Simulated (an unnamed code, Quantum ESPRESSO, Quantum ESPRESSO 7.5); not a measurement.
# Rh(100), 5 layers, one monolayer of S on top sites: vacuum level and surface dipole

How much energy does it take to lift an electron out of Rh(100), 5 layers, one monolayer of S on top sites, and how far do the settings matter?

Program: Quantum ESPRESSO 7.5. Level of theory: plane-wave DFT, PBE, GBRV ultrasoft pseudopotentials (geometry and cross-check by the unnamed code with PAW datasets; geometry under PBE). Results are calculated unless marked as measured.

This is a report of a sequence of runs, with most program output left out.

## Step 1: Set-up

The cell holds 6 atoms: 5 Rh and 1 S. Cell: a = 2.687 Å, b = 2.687 Å, c = 26.600 Å, α = 90.0°, β = 90.0°, γ = 90.0°. It derives from Rh. Vacuum lies along c.

This run has no spin polarisation although its electron count is odd. A spin-polarised state was not tried and may lie lower.

## Step 2: Relaxation with the unnamed code

The geometry comes first, from a plane-wave PAW code, so that the later runs on this slab share one structure.

input.yaml

```yaml
crystal:
  lattice:
    - [2.6870057685, 0.0, 0.0]
    - [0.0, 2.6870057685, 0.0]
    - [0.0, 0.0, 26.6]
  atoms:
    - { symbol: Rh, position: [0.0, 0.0, 0.3120300752] }
    - { symbol: Rh, position: [0.5, 0.5, 0.3834586466] }
    - { symbol: Rh, position: [0.0, 0.0, 0.454887218] }
    - { symbol: Rh, position: [0.5, 0.5, 0.5263157895] }
    - { symbol: Rh, position: [0.0, 0.0, 0.5977443609] }
    - { symbol: S, position: [0.0, 0.0, 0.6906015038] }
kpoints:
  mp_grid: { grid: [10, 10, 1] }
hamiltonian:
  xc: pbe
scf:
  occupations: { method: fermi_dirac, width: 0.1 }
  convergence: { dr2_threshold: 1.0e-08 }
efield:
  axis: 3
  dipole_correction: true
  ramp_position: 0.97
  ramp_width: 0.04
relax:
  f_tol: 0.01
  constraints: [{ sites: [0, 1, 2] }]
output:
  write_potential: true
  write_density: true
  volumetric_format: npy
```

The run is started by

```bash
dft run input.yaml --threads 4 --pin off --max-ram 8192MiB --backend cpu --events-out ev --progress --plain --runs-dir out
```

Run time: 26 s. Hardware: 4 threads of Arm Neoverse V2, shared host; peak memory 0.57 GiB.

Step by step:

```csv
step,energy less that of the first step (eV),largest force component (eV/Å)
1,0.0000,1.3012
2,-0.1926,0.6320
3,-0.2115,0.2730
4,-0.2156,0.0178
5,-0.2156,0.0026
```

Forces are held to the 8 operations that the run works with; a distortion that breaks them can't arise in this run.

The atoms that moved most (Å):

```csv
atom,dx,dy,dz,length
S6,0.000,0.000,-0.176,0.176
Rh5,0.000,0.000,0.081,0.081
Rh4,0.000,0.000,0.040,0.040
```

Final coordinates:

```cif
data_structure
_symmetry_space_group_name_H-M 'P 1'
_symmetry_Int_Tables_number 1
_cell_length_a 2.6870
_cell_length_b 2.6870
_cell_length_c 26.6000
_cell_angle_alpha 90.000
_cell_angle_beta 90.000
_cell_angle_gamma 90.000
_cell_volume 192.05
loop_
_atom_site_label
_atom_site_type_symbol
_atom_site_fract_x
_atom_site_fract_y
_atom_site_fract_z
_atom_site_occupancy
Rh1 Rh 0.00000 0.00000 0.31203 1
Rh2 Rh 0.50000 0.50000 0.38346 1
Rh3 Rh 0.00000 0.00000 0.45489 1
Rh4 Rh 0.50000 0.50000 0.52784 1
Rh5 Rh 0.00000 0.00000 0.60080 1
S6 S 0.00000 0.00000 0.68400 1
```

The relaxation lowers the energy by 36 meV an atom. Held were the atoms numbered 1, 2 and 3; the forces quoted are those on the free ones.

Read from the output:

- free energy: -32915.1439 eV
- energy at zero smearing: -32915.0066 eV
- smearing term TS: 0.2747 eV
- Fermi energy: 5.884 eV
- symmetry operations: 8
- work function of the upper face: 5.107 eV
- work function of the lower face: 5.082 eV
- dipole along the normal: -0.001003 e·Å

## Step 3: SCF with pw.x

A dipole correction (tefield, dipfield, eamp = 0) lets each face keep its own vacuum level; its ramp sits in the vacuum at emaxpos, and symmetry is switched off.

Level of this step: plane-wave DFT, PBE, GBRV ultrasoft pseudopotentials (Quantum ESPRESSO 7.5).

scf.in

```
&control
  prefix = 'scf'
  outdir = './out'
  pseudo_dir = './pseudo'
  calculation = 'scf'
  tprnfor = .true.
  tefield = .true.
  dipfield = .true.
/
&system
  ibrav = 0
  nat = 6
  ntyp = 2
  ecutwfc = 40
  ecutrho = 200
  occupations = 'smearing'
  smearing = 'mv'
  degauss = 0.02
  edir = 3
  emaxpos = 0.97
  eopreg = 0.04
  eamp = 0.0
/
&electrons
  conv_thr = 1e-07
  mixing_beta = 0.4
  electron_maxstep = 120
  mixing_mode = 'local-TF'
/
ATOMIC_SPECIES
  Rh  102.9055  rh_pbe_v1.4.uspp.F.UPF
  S   32.0600  s_pbe_v1.4.uspp.F.UPF
CELL_PARAMETERS angstrom
  2.68700576850000 0.00000000000000 0.00000000000000
  0.00000000000000 2.68700576850000 0.00000000000000
  0.00000000000000 0.00000000000000 26.60000000000000
ATOMIC_POSITIONS crystal
  Rh  0.000000000000 0.000000000000 0.312030075200
  Rh  0.500000000000 0.500000000000 0.383458646600
  Rh  0.000000000000 0.000000000000 0.454887218000
  Rh  0.500000000000 0.500000000000 0.527837344329
  Rh  0.000000000000 0.000000000000 0.600798908915
  S   0.000000000000 0.000000000000 0.683995322246
K_POINTS automatic
  10 10 1 0 0 0
```

The run is started by

```bash
OMP_NUM_THREADS=1 mpirun -n 4 pw.x -nk 4 -in scf.in > scf.out
```

Numbers from this step:

| Property | Result |
| --- | --- |
| free energy | -11972.9064 eV |
| Fermi energy | 5.524 eV |
| dipole along the normal | -0.001083 e·Å |

The run needed 95 iterations to bring the estimated error under 1e-07 Ry; the largest force on any atom, held or free, is 0.55 eV/Å.

## Step 4: Electrostatic potential

The vacuum level is read from the electrostatic potential (plot_num = 11), averaged over planes.

pot.in

```
&inputpp
  prefix = 'scf'
  outdir = './out'
  filplot = 'pot.dat'
  plot_num = 11
/
```

The run is started by

```bash
OMP_NUM_THREADS=1 mpirun -n 4 pp.x -in pot.in > pot.out
```

This step gave:

```
work function of the upper face                                       : 5.113 eV
slope of the potential above                                          : 6.77e-5 eV/Å
upper vacuum line continued to the top atoms, over the Fermi level    : 5.113 eV
work function of the lower face                                       : 5.086 eV
slope of the potential below                                          : -1.69e-4 eV/Å
lower vacuum line continued to the bottom atoms, over the Fermi level : 5.085 eV
```

The potential energy, planar mean oscillates, so the rows of the table below give means over windows of 1.94 Å about each position, cut where the curve ends. Its maxima inside the range that stand out by 2 % of the span (Å: eV): 9.2: -3.13, 11.2: -3.41, 13.1: -2.74, 15.0: -2.92, 17.2: 1.11. Its minima: 8.3: -15.6, 10.2: -16.0, 12.1: -16.0, 14.1: -15.9, 16.0: -15.8, 18.2: -17.4.

Electrostatic potential energy of an electron, with the sawtooth; zero at the Fermi level. Table of potential energy, planar mean by z; means over each step:

z (Å), potential energy, planar mean (eV) and a bar from the least value:
```
     0.97        5.1 ##############################
     2.91        5.1 ##############################
     4.85        5.1 ##############################
     6.79        2.4 #########################
     8.73       -9.6 #
    10.67       -9.9 
    12.61       -9.7 #
    14.55       -9.6 #
    16.49       -7.5 #####
    18.43       -7.3 #####
    20.37        4.9 ##############################
    22.31        5.1 ##############################
    24.25        5.1 ##############################
    26.19        5.1 ##############################
```

Electrostatic potential energy in the ca plane at fractional y = 0.000, with atoms of Rh and S within 0.2 Å of it. With pseudopotentials it is smooth inside the atoms' cores, unlike the true potential.

Values in eV, 5 rows by 16 columns, each cell a mean:
```
 -6   2 -26 -43  -2   1 -32 -38 -22 -49   0   5   5   5   5   5
 -1   0  -6 -13   0   0  -8 -10  -2  -9   3   5   5   5   5   5
  1  -1  -1  -2   0   0  -1  -1   2   0   4   5   5   5   5   5
 -2   1 -14 -25   0   1 -17 -21  -9 -23   2   5   5   5   5   5
 -8   2 -31 -50  -2   1 -39 -45 -29 -57  -1   5   5   5   5   5
```
Columns run along c (16.0 Å, from fractional 0.34 to 0.94 of the cell; values clipped at the 3rd and 97th percentile), rows up along a (2.7 Å). Atoms in or near the plane, at fractional coordinates: Rh at (0.45, 0.00), Rh at (0.60, 0.00), S at (0.68, 0.00).

The vacuum is flat to 0.2 meV/Å, so its level is well defined. Inside the slab the curve depends on the local part of the pseudopotentials; only the vacuum level has a meaning of its own.

## Step 5: Macroscopic average

A running mean over one period damps the atomic wiggles and leaves the mean of this pseudopotential's potential.

avg.in

```
1
pot.dat
1.0
560
3
3.5904796368
```

The run is started by

```bash
OMP_NUM_THREADS=1 average.x < avg.in > avg.out
```

Read from the output:

```
average.x's running mean inside the slab, on the run's own zero                  : -4.430 eV
mean potential by an exact Fourier window inside the slab, on the run's own zero : -4.428 eV
```

Electrostatic potential energy of an electron, with the sawtooth; zero at the Fermi level; window 1.9000 Å. The potential energy by z:

```csv
z (Å),planar mean (eV),running mean (eV)
0.0,5.09,5.10
0.5,5.09,5.09
1.0,5.09,5.09
1.5,5.09,5.09
2.0,5.09,5.09
2.5,5.09,5.09
3.0,5.09,5.09
3.5,5.09,5.09
4.0,5.09,5.08
4.5,5.08,5.08
5.0,5.08,5.06
5.5,5.05,5.00
6.0,4.96,4.79
6.5,4.61,3.96
7.0,3.31,0.986
7.5,-2.11,-4.21
8.0,-12.8,-8.35
8.5,-14.4,-9.57
9.0,-5.48,-9.56
9.5,-5.70,-9.66
10.0,-14.7,-10.0
10.5,-13.4,-10.0
11.0,-4.41,-9.83
11.5,-7.72,-9.90
12.0,-15.6,-10.1
12.5,-11.6,-9.74
13.0,-3.07,-9.36
13.5,-8.72,-9.57
14.0,-15.8,-9.96
14.5,-10.4,-9.65
15.0,-2.91,-9.29
15.5,-9.74,-9.49
16.0,-15.7,-9.44
16.5,-8.51,-7.52
17.0,0.565,-5.49
17.5,-2.09,-6.67
18.0,-15.4,-8.10
18.5,-12.6,-7.45
19.0,0.466,-3.31
19.5,4.20,2.18
20.0,4.93,4.51
20.5,5.08,5.00
21.0,5.11,5.09
21.5,5.11,5.11
22.0,5.11,5.11
22.5,5.11,5.11
23.0,5.11,5.11
23.5,5.11,5.11
24.0,5.11,5.11
24.5,5.11,5.11
25.0,5.11,5.11
25.5,5.11,5.11
26.0,5.11,5.10
26.5,5.10,5.10
```

Where the running mean is not flat inside, average.x's window, rounded to the grid, doesn't match the spacings there.

## Step 6: Density by pp.x

plot_num = 0 writes the valence density.

rho.in

```
&inputpp
  prefix = 'scf'
  outdir = './out'
  filplot = 'rho.dat'
  plot_num = 0
/
```

The run is started by

```bash
OMP_NUM_THREADS=1 mpirun -n 4 pp.x -in rho.in > rho.out
```

This step gave:

```
electrons by integration : 81.00 e
```

The valence density, planar mean oscillates, so the rows of the table below give means over windows of 1 Å about each position, cut where the curve ends. Its maxima inside the range that stand out by 2 % of the span (Å: e/Å³): 8.4: 1.67, 10.1: 1.68, 12.0: 1.68, 13.9: 1.68, 15.7: 1.67, 16.2: 1.67, 18.3: 0.492. Its minima: 9.3: 0.435, 11.2: 0.432, 13.1: 0.402, 15.0: 0.397, 16.0: 1.61, 17.1: 0.251.

Mean over planes. The valence density, planar mean by z; means over each step:

```csv
z (Å),"valence density, planar mean (e/Å³)"
4,3.6e-5
5,4.8e-4
6,0.00644
7,0.103
8,1.26
9,0.833
10,1.41
11,0.736
12,1.48
13,0.646
14,1.51
15,0.627
16,1.50
17,0.379
18,0.455
19,0.254
20,0.0160
21,6.0e-4
22,2.5e-5
```

Valence density in the ca plane at fractional y = 0.000, with atoms of Rh and S within 0.2 Å of it. It is the smooth field of the valence electrons, not physical close to the nuclei.

Ten steps, logarithmic in the rise over the least value, from '0' (-0.5 e/Å³) to '9' (6.9 e/Å³), each cell a mean:
```
75545579998655555799976666665444444444444444
65555567987555555689865666655444444444444444
55555555665555555566655555554444444444444444
55555555555555555555554555544444444444444444
55555555555555555555555555554444444444444444
55555557876555555678755566654444444444444444
65555569998555555799976666665444444444444444
75545579499654455890976666665444444444444444
```
Columns run along c (16.0 Å, from fractional 0.34 to 0.94 of the cell), rows up along a (2.7 Å). Atoms in or near the plane, at fractional coordinates: Rh at (0.45, 0.00), Rh at (0.60, 0.00), S at (0.68, 0.00).

The density integrates to 81.000 electrons, as the 81 of the input ask.

## Step 7: Projected density of states

projwfc.x splits the states by atom and orbital; the spilling says how much the atomic basis misses.

pdos.in

```
&projwfc
  prefix = 'scf'
  outdir = './out'
  filpdos = 'pdos'
  Emin = -2.476
  Emax = 9.524
  DeltaE = 0.1
  ngauss = 0
  degauss = 0.01
/
```

The run is started by

```bash
OMP_NUM_THREADS=1 mpirun -n 4 projwfc.x -in pdos.in > pdos.out
```

Read from the output:

```
spilling of the projection : 0.0015
```

Projected DOS an atom over height of the atomic layer and energy from the Fermi level. Columns are the atomic layers from the bottom up.

Ten even steps from '0' (0.00 states/eV) to '9' (2.42 states/eV), each cell a mean:
```
333331
677631
854751
854572
956682
857561
844441
853550
778871
679773
556774
554451
564563
485673
387853
168522
034322
000001
000000
000000
000000
000000
```
Columns: height of the atomic layer (Å) from 8.3 to 18.2 (not evenly spaced); rows upwards: energy from the Fermi level (eV) from -8.00 to 1.00.

The atomic orbitals miss 0.1 % of the occupied states; for empty states the projections can miss much more.

## Step 8: Ground state: open boundaries by the effective screening medium

Open boundaries by another road: assume_isolated = 'esm' with bc1, the slab centred on z = 0.

esm.in

```
&control
  prefix = 'esm'
  outdir = './out'
  pseudo_dir = './pseudo'
  calculation = 'scf'
  tprnfor = .true.
/
&system
  ibrav = 0
  nat = 6
  ntyp = 2
  ecutwfc = 40
  ecutrho = 200
  occupations = 'smearing'
  smearing = 'mv'
  degauss = 0.02
  assume_isolated = 'esm'
  esm_bc = 'bc1'
/
&electrons
  conv_thr = 1e-07
  mixing_beta = 0.4
  electron_maxstep = 120
  mixing_mode = 'local-TF'
/
ATOMIC_SPECIES
  Rh  102.9055  rh_pbe_v1.4.uspp.F.UPF
  S   32.0600  s_pbe_v1.4.uspp.F.UPF
CELL_PARAMETERS angstrom
  2.68700576850000 0.00000000000000 0.00000000000000
  0.00000000000000 2.68700576850000 0.00000000000000
  0.00000000000000 0.00000000000000 26.60000000000000
ATOMIC_POSITIONS crystal
  Rh  0.000000000000 0.000000000000 -0.185982623523
  Rh  0.500000000000 0.500000000000 -0.114554052123
  Rh  0.000000000000 0.000000000000 -0.043125480723
  Rh  0.500000000000 0.500000000000 0.029824645606
  Rh  0.000000000000 0.000000000000 0.102786210192
  S   0.000000000000 0.000000000000 0.185982623523
K_POINTS automatic
  10 10 1 0 0 0
```

The run is started by

```bash
OMP_NUM_THREADS=1 mpirun -n 4 pw.x -nk 4 -in esm.in > esm.out
```

Read from the output:

| Item | Value |
| --- | --- |
| Fermi energy | -5.100 eV |
| vacuum line at the lower end of the cell, over the Fermi level | 5.087 eV |
| vacuum line at the upper end of the cell, over the Fermi level | 5.114 eV |

The potential energy, planar mean oscillates, so the rows of the table below give means over windows of 1.94 Å about each position, cut where the curve ends. Its maxima inside the range that stand out by 2 % of the span (Å: eV): -4.0: -3.03, -2.1: -3.32, -0.2: -2.83, 1.8: -2.80, 3.9: 1.13. Its minima: -5.0: -15.6, -3.0: -15.9, -1.1: -15.9, 0.8: -15.9, 2.8: -15.7, 5.0: -17.2.

Electrostatic potential energy of an electron; zero at the Fermi level. Potential energy, planar mean against z; means over each step:

z (Å), potential energy, planar mean (eV) and a bar from the least value:
```
   -12.33        5.1 ##############################
   -10.39        5.1 ##############################
    -8.45        5.1 ##############################
    -6.51        2.8 #########################
    -4.57       -9.5 #
    -2.63       -9.9 
    -0.69       -9.7 
     1.25       -9.6 #
     3.19       -7.7 ####
     5.13       -7.4 #####
     7.07        4.9 ##############################
     9.01        5.1 ##############################
    10.95        5.1 ##############################
    12.89        5.1 ##############################
```

The vacuum levels are read from the outermost 0.7 Å of the cell on either side.

The run needed 77 iterations to bring the estimated error under 1e-07 Ry; the largest force on any atom, held or free, is 0.55 eV/Å.

The upper level is 5.114 eV against 5.113 eV from the periodic run.

## Step 9: Self-consistent run: PBEsol, GBRV ultrasoft

Next, another level on the same atoms.

Level of this step: plane-wave DFT, PBEsol, GBRV ultrasoft pseudopotentials (Quantum ESPRESSO 7.5).

gbrv-pbesol.in is the input of step 8 with these lines changed:

```diff
@@ -1,3 +1,3 @@
 &control
-  prefix = 'esm'
+  prefix = 'gbrv-pbesol'
   outdir = './out'
@@ -26,4 +26,4 @@
 ATOMIC_SPECIES
-  Rh  102.9055  rh_pbe_v1.4.uspp.F.UPF
-  S   32.0600  s_pbe_v1.4.uspp.F.UPF
+  Rh  102.9055  rh_pbesol_v1.4.uspp.F.UPF
+  S   32.0600  s_pbesol_v1.4.uspp.F.UPF
 CELL_PARAMETERS angstrom
```

The run is started by

```bash
OMP_NUM_THREADS=1 mpirun -n 4 pw.x -nk 4 -in gbrv-pbesol.in > gbrv-pbesol.out
```

This step gave:

- free energy: -11968.7115 eV
- Fermi energy: -5.187 eV
- vacuum line at the lower end of the cell, over the Fermi level: 5.204 eV
- vacuum line at the upper end of the cell, over the Fermi level: 5.171 eV

The potential energy, planar mean oscillates, so the rows of the table below give means over windows of 1.94 Å about each position, cut where the curve ends. Its maxima inside the range that stand out by 2 % of the span (Å: eV): -4.0: -2.85, -2.1: -3.14, -0.2: -2.65, 1.8: -2.61, 3.9: 1.30. Its minima: -5.0: -15.6, -3.0: -15.8, -1.1: -15.9, 0.8: -15.9, 2.8: -15.7, 5.0: -17.4.

Electrostatic potential energy of an electron; zero at the Fermi level. Potential energy, planar mean against z; means over each step:

```csv
z (Å),"potential energy, planar mean (eV)"
-12.33,5.20
-10.39,5.20
-8.45,5.19
-6.51,2.89
-4.57,-9.43
-2.63,-9.81
-0.69,-9.56
1.25,-9.50
3.19,-7.62
5.13,-7.42
7.07,4.93
9.01,5.17
10.95,5.17
12.89,5.17
```

The upper face goes from 5.114 eV (PBE, GBRV) to 5.171 eV, a change of +0.057 eV.

(Continued in part 2 of 2.)

[Logs are printed without paths, hosts, clocks, repeated set-up lines and the standing remarks that a program may print on its own settings, such as how far it seeks lower states.]

[Hosts, paths, dates, database ids (printed as entryN), source tags and the programs' standing remarks are cut or masked in the printed files.]

[Maps of the electrostatic potential energy from the unnamed code leave out the sawtooth potential of an applied field or a dipole correction, so their vacuum need not be flat; planar profiles and work functions include it.]
